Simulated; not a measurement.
# Interface layers in Ti/LiH/Ti, part 2 of 6

The clean Ti/LiH/Ti junction against two with a changed interface. Both electrodes are Ti hcp(0001); the barrier is LiH rock salt(111) (Li and Li faces). In the first transport cell, after relaxation, the nearest pair of electrode and barrier is Ti–Li at 3.14 Å, at a slant, at the lower face and Ti–Li at 3.15 Å, at a slant, at the upper one. Added layers are forced onto the same net, whatever their own spacing. All share a net of side 2.883 Å, which strains the lower electrode by -1.6 % and the barrier by +1.7 %, against typed lattice constants near PBE's. The first steps treat the bulk electrodes alone.

PBE DFT, plane waves, PAW files (the session's first sound run).

So far: The structure; The strained electrode.

## Step 3: Relaxation, 17 atoms

System of this step: Ti/LiH/Ti. The cell holds 17 atoms: 8 Ti, 5 Li and 4 H. Its edges and angles: a = 2.883 Å, b = 2.883 Å, c = 44.081 Å, α = 90.0°, β = 90.0°, γ = 120.0°. Vacuum lies along c.

Tunnelling depends exponentially on distance, so the interfaces are relaxed first. A short slab in vacuum serves: only the barrier and the layers next to it are taken over, and later cells can add or drop layers in the barrier's middle. The dipole correction removes the field that unlike faces would set up across the vacuum.

input.yaml

```yaml
crystal:
  lattice:
    - [2.883, 0.0, 0.0]
    - [-1.4415, 2.4967512391, 0.0]
    - [0.0, 0.0, 44.0813273445]
  atoms:
    - { symbol: Ti, position: [0.33333333, 0.66666667, 0.1814827384] }
    - { symbol: Ti, position: [0.0, 0.0, 0.2348183977] }
    - { symbol: Ti, position: [0.33333333, 0.66666667, 0.288154057] }
    - { symbol: Ti, position: [0.0, 0.0, 0.3414897162] }
    - { symbol: Li, position: [0.33333333, 0.66666667, 0.3961907378] }
    - { symbol: H, position: [0.66666667, 0.33333333, 0.4221430533] }
    - { symbol: Li, position: [0.0, 0.0, 0.4480953689] }
    - { symbol: H, position: [0.33333333, 0.66666667, 0.4740476844] }
    - { symbol: Li, position: [0.66666667, 0.33333333, 0.5] }
    - { symbol: H, position: [0.0, 0.0, 0.5259523156] }
    - { symbol: Li, position: [0.33333333, 0.66666667, 0.5519046311] }
    - { symbol: H, position: [0.66666667, 0.33333333, 0.5778569467] }
    - { symbol: Li, position: [0.0, 0.0, 0.6038092622] }
    - { symbol: Ti, position: [0.33333333, 0.66666667, 0.6585102838] }
    - { symbol: Ti, position: [0.66666667, 0.33333333, 0.711845943] }
    - { symbol: Ti, position: [0.33333333, 0.66666667, 0.7651816023] }
    - { symbol: Ti, position: [0.66666667, 0.33333333, 0.8185172616] }
kpoints:
  mp_grid: { grid: [12, 12, 1] }
scf:
  occupations: { method: fermi_dirac, width: 0.1 }
  max_iter: 150
hamiltonian:
  xc: pbe
efield:
  axis: 3
  dipole_correction: true
relax:
  f_tol: 0.04
  max_steps: 60
output:
  forces: true
```

Command:

```
$ dft run input.yaml --threads 4 --pin off --max-ram 10240MiB --backend cpu --events-out ev --progress --plain --runs-dir out
```

Numbers of over 12 decimals in the logs are rounded to 6 here.

The log of the run:

```text
[...]
Crystal: 17 atoms, lattice volume = 317.303 Å³
Basis set: ecut = 420 eV, 6207 PW (Γ), exchange–correlation on 40×40×600 points (8 copies of the dense FFT grid, shifted against one another)
Bands: 75, of which v1, the nominal top of the filled ones, is band 58 counted from 1 (57 counted from 0)
Symmetry: 6 space group operations
[...]
k-points: 19 of 144 (time reversal used)
[...]
SCF iter   1: F=—  HF=-21085.130215 eV  |F-HF|=—  |Δ(HF+E_count)|=         —  Δρ=1.20e-2  dr2=1.43e1  ethr=1.77e-3  p=-0.002 e·Å  D=-1.04e-3 V/Å  ΔV_dip=0.05 eV  dr2_dipole=3.29e0  V_vac-E_F(+/−)=4.23/4.18 eV  ⟨swp⟩=9.9  Hψ=7059  notcnv=0
efield: sawtooth ramp at fractional position 0.9500 (placed from the atoms, in the widest stretch of the axis that holds none; the zero of the levels goes with the place), width 0.1000; the density the first Hamiltonian is built on has a dipole p = -0.002 e·Å; the dipole correction subtracts the counter field D = -1.04e-3 V/Å, which shifts the + side's vacuum level by +0.05 eV against the − side's; the planar-averaged density in the ramp window peaks in size at 1.7e-4 e/Å³
[...]
SCF iter   2: F=—  HF=-21084.998624 eV  |F-HF|=—  |Δ(HF+E_count)|=   1.32e-1  Δρ=2.69e-3  dr2=9.14e-2  ethr=1.77e-3  p=-0.000 e·Å  D=-2.77e-5 V/Å  ΔV_dip=0.00 eV  dr2_dipole=1.84e-4  V_vac-E_F(+/−)=4.45/4.45 eV  ⟨swp⟩=2.9  Hψ=1794  notcnv=0
[...]
SCF iter   6: F=-21084.999071 eV  HF=-21084.999075 eV  |F-HF|=4.88e-6  |Δ(HF+E_count)|=   1.72e-6  Δρ=3.89e-5  dr2=1.12e-5  ethr=3.48e-8  p=0.000 e·Å  D=3.43e-5 V/Å  ΔV_dip=-0.00 eV  dr2_dipole=3.41e-8  V_vac-E_F(+/−)=4.48/4.48 eV  ⟨swp⟩=4.6  Hψ=4142  notcnv=0
WARN: efield: at this solve's end the planar-averaged density reaches 2.93e-5 e/Å³ inside the ramp window [0.9273, 0.0727] (bound 1e-5 e/Å³); by the running means of the window's planes the mean density over a ramp is at most 2.74e-5 e/Å³, which is held to the bound (the quickstart, § The vacuum guard, A window that rings); the window's nearer edge stands 4.80 Å from this solve's nearest atom along the axis. Its work [...]
SCF 1 converged in 6 iterations: F = -21084.999071 eV  dr2 = 1.12e-5
[...]
relax step   1: F+E_penalty+E_count = -21084.99907050 eV  Δ(F+E_penalty+E_count) = +0.000e0 eV  max|allowed force component| = 8.255e-1 eV/Å  Δτ_max = 0.0000 Å  (6 SCF iters, dr2 threshold 4.00e-5 eV, accepted)
[...]
SCF iter   1: F=—  HF=-21085.618799 eV  |F-HF|=—  |Δ(HF+E_count)|=         —  Δρ=1.75e-2  dr2=2.40e1  ethr=3.10e-3  p=0.000 e·Å  D=3.43e-5 V/Å  ΔV_dip=-0.00 eV  dr2_dipole=1.23e-2  V_vac-E_F(+/−)=4.47/4.47 eV  ⟨swp⟩=6.2  Hψ=3743  notcnv=0
efield: sawtooth ramp at fractional position 0.9500 (handed on by an earlier solve), width 0.1000; the density the first Hamiltonian is built on has a dipole p = 0.000 e·Å; the dipole correction subtracts the counter field D = 3.43e-5 V/Å, which shifts the + side's vacuum level by -0.00 eV against the − side's; the planar-averaged density in the ramp window peaks in size at 2.0e-5 e/Å³
[...]
SCF iter   2: F=—  HF=-21085.261755 eV  |F-HF|=—  |Δ(HF+E_count)|=   3.57e-1  Δρ=9.47e-3  dr2=1.13e0  ethr=3.10e-3  p=0.000 e·Å  D=2.55e-5 V/Å  ΔV_dip=-0.00 eV  dr2_dipole=6.71e-3  V_vac-E_F(+/−)=4.40/4.40 eV  ⟨swp⟩=3.9  Hψ=2469  notcnv=0
[...]
SCF iter   7: F=-21085.161827 eV  HF=-21085.161827 eV  |F-HF|=2.19e-7  |Δ(HF+E_count)|=   2.94e-6  Δρ=3.07e-5  dr2=3.58e-6  ethr=3.70e-8  p=0.000 e·Å  D=6.95e-6 V/Å  ΔV_dip=-0.00 eV  dr2_dipole=1.63e-7  V_vac-E_F(+/−)=4.47/4.47 eV  ⟨swp⟩=4.9  Hψ=4224  notcnv=0
[...]
SCF 2 converged in 7 iterations: F = -21085.161827 eV  dr2 = 3.58e-6
[...]
relax step   2: F+E_penalty+E_count = -21085.16182676 eV  Δ(F+E_penalty+E_count) = -1.628e-1 eV  max|allowed force component| = 4.915e-1 eV/Å  Δτ_max = 0.1942 Å  (7 SCF iters, dr2 threshold 4.26e-5 eV, accepted)
SCF iter   1: F=—  HF=-21085.428036 eV  |F-HF|=—  |Δ(HF+E_count)|=         —  Δρ=1.77e-2  dr2=2.06e1  ethr=3.10e-3  p=0.000 e·Å  D=6.98e-6 V/Å  ΔV_dip=-0.00 eV  dr2_dipole=4.85e-3  V_vac-E_F(+/−)=4.50/4.50 eV  ⟨swp⟩=5.3  Hψ=3548  notcnv=0
[...]
SCF iter   7: F=-21085.233397 eV  HF=-21085.233397 eV  |F-HF|=3.81e-7  |Δ(HF+E_count)|=   5.83e-6  Δρ=2.31e-5  dr2=3.51e-6  ethr=1.31e-8  p=0.000 e·Å  D=1.38e-5 V/Å  ΔV_dip=-0.00 eV  dr2_dipole=7.99e-9  V_vac-E_F(+/−)=4.47/4.47 eV  ⟨swp⟩=4.9  Hψ=4258  notcnv=0
[...]
SCF 3 converged in 7 iterations: F = -21085.233397 eV  dr2 = 3.51e-6
[...]
relax step   3: F+E_penalty+E_count = -21085.23339679 eV  Δ(F+E_penalty+E_count) = -7.157e-2 eV  max|allowed force component| = 6.426e-2 eV/Å  Δτ_max = 0.1304 Å  (7 SCF iters, dr2 threshold 1.51e-5 eV, accepted)
SCF iter   1: F=—  HF=-21085.387873 eV  |F-HF|=—  |Δ(HF+E_count)|=         —  Δρ=1.59e-2  dr2=2.31e1  ethr=3.10e-3  p=0.000 e·Å  D=1.38e-5 V/Å  ΔV_dip=-0.00 eV  dr2_dipole=3.47e-3  V_vac-E_F(+/−)=4.49/4.49 eV  ⟨swp⟩=5.0  Hψ=3323  notcnv=0
[...]
SCF iter   9: F=-21085.243851 eV  HF=-21085.243851 eV  |F-HF|=7.21e-9  |Δ(HF+E_count)|=   1.74e-7  Δρ=2.86e-6  dr2=4.15e-8  ethr=8.70e-11  p=0.000 e·Å  D=1.49e-5 V/Å  ΔV_dip=-0.00 eV  dr2_dipole=4.44e-11  V_vac-E_F(+/−)=4.46/4.46 eV  ⟨swp⟩=5.2  Hψ=4636  notcnv=0
[...]
SCF 4 converged in 9 iterations: F = -21085.243851 eV  dr2 = 4.15e-8
relax step   4: F+E_penalty+E_count = -21085.24385101 eV  Δ(F+E_penalty+E_count) = -1.045e-2 eV  max|allowed force component| = 3.488e-2 eV/Å  Δτ_max = 0.1119 Å  (9 SCF iters, accepted)
SCF converged after 9 iterations
Free energy (F): -21085.243851 eV
[...]
Internal energy: -21084.806544 eV  (E = F + TS)
E sigma→0 (E₀):  -21085.025197 eV
Entropy (-TS):   -0.437307 eV (-25.724 meV/atom)
Fermi energy:    5.294937 eV
Dipole field:    D = 0.000022 V/Å  (p = 0.000039 e·Å, saw-weighted, corrected)
Work function:   Φ+ = 4.4620 eV   Φ− = 4.4630 eV
Levels:          The Fermi level and band energies are counted from a zero that moves with the ramp; work functions are not
Vacuum region:   at the solve's end the planar-averaged density reaches 3.60e-5 e/Å³ inside the ramp window [0.9273, 0.0727] (bound 1e-5 e/Å³)
[...]
--- Forces (eV/Å), atoms counted from 1 ---
  atom   1  Ti     0.00000000     0.00000000    -0.00031714
  atom   2  Ti     0.00000000    -0.00000000    -0.00425875
  atom   3  Ti     0.00000000     0.00000000     0.01710193
  atom   4  Ti    -0.00000000    -0.00000000    -0.03488111
  atom   5  Li    -0.00000000     0.00000000     0.01241139
  atom   6  H     -0.00000000    -0.00000000    -0.00638474
  atom   7  Li     0.00000000     0.00000000    -0.02272624
  atom   8  H     -0.00000000     0.00000000    -0.00047841
  atom   9  Li     0.00000000    -0.00000000    -0.00252023
  atom  10  H      0.00000000     0.00000000     0.00511904
  atom  11  Li     0.00000000    -0.00000000     0.01737529
  atom  12  H      0.00000000     0.00000000     0.01272148
  atom  13  Li     0.00000000    -0.00000000    -0.01060045
  atom  14  Ti     0.00000000    -0.00000000     0.02852589
  atom  15  Ti     0.00000000     0.00000000    -0.01716388
  atom  16  Ti     0.00000000    -0.00000000     0.00488546
  atom  17  Ti     0.00000000     0.00000000     0.00120667
  max |Σ_I F_I| component: 1.62e-5 eV/Å
--- Relaxed structure (4 steps of the walk, 4 accepted, 0 SCFs on fresh bases) ---
  F+E_penalty+E_count = -21085.24385101 eV   max|allowed force component| = 3.488e-2 eV/Å
  atoms:
    - { symbol: Ti, position: [0.333333, 0.666667, 0.177522] }
    - { symbol: Ti, position: [1.3061447345490148e-17, 4.0720982794207074e-17, 0.227725] }
    - { symbol: Ti, position: [0.333333, 0.666667, 0.283253] }
    - { symbol: Ti, position: [1.306144734549015e-17, 4.0720982794207074e-17, 0.334654] }
    - { symbol: Li, position: [0.333333, 0.666667, 0.394954] }
    - { symbol: H, position: [0.666667, 0.333333, 0.421522] }
    - { symbol: Li, position: [1.306144734549015e-17, 4.0720982794207074e-17, 0.447964] }
    - { symbol: H, position: [0.333333, 0.666667, 0.474065] }
    - { symbol: Li, position: [0.666667, 0.333333, 0.499853] }
    - { symbol: H, position: [1.306144734549015e-17, 4.0720982794207074e-17, 0.526046] }
    - { symbol: Li, position: [0.333333, 0.666667, 0.551753] }
    - { symbol: H, position: [0.666667, 0.333333, 0.578578] }
    - { symbol: Li, position: [1.306144734549015e-17, 4.0720982794207074e-17, 0.604731] }
    - { symbol: Ti, position: [0.333333, 0.666667, 0.665525] }
    - { symbol: Ti, position: [0.666667, 0.333333, 0.716844] }
    - { symbol: Ti, position: [0.333333, 0.666667, 0.772404] }
    - { symbol: Ti, position: [0.666667, 0.333333, 0.822607] }
```

Elapsed: 40 s, on 4 threads of Arm Neoverse V1, shared host; peak memory 0.98 GiB; 2.6 min of CPU time.

Step by step:

```csv
step,energy less that of the first step (eV),largest force component (eV/Å)
1,0.0000,0.8255
2,-0.1628,0.4915
3,-0.2343,0.0643
4,-0.2448,0.0349
```

The run keeps the 6 symmetry operations that it works with, so distortions that break them were not tested.

The atoms that moved most (Å):

```csv
atom,dx,dy,dz,length
Ti16,0.000,0.000,0.318,0.318
Ti2,0.000,0.000,-0.313,0.313
Ti14,0.000,0.000,0.309,0.309
Ti4,0.000,0.000,-0.301,0.301
Ti15,0.000,0.000,0.220,0.220
Ti3,0.000,0.000,-0.216,0.216
Ti17,0.000,0.000,0.180,0.180
Ti1,0.000,0.000,-0.175,0.175
```

Numbers from this step:

```yaml
free_energy: -21085.2439 eV
fermi_energy: 5.295 eV
```

The largest force component on a free atom ends at 0.035 eV/Å. At one or more of this run's solves the program warned of density in the dipole ramp over its bound, where dipole, forces and levels can be off.

(Continued in part 3 of 6.)

[Logs are printed without paths, hosts, clocks, repeated set-up lines and the standing remarks that a program may print on its own settings, such as how far it seeks lower states.]

[Hosts, paths, dates, database ids (printed as entryN), source tags and the programs' standing remarks are cut or masked in the printed files.]
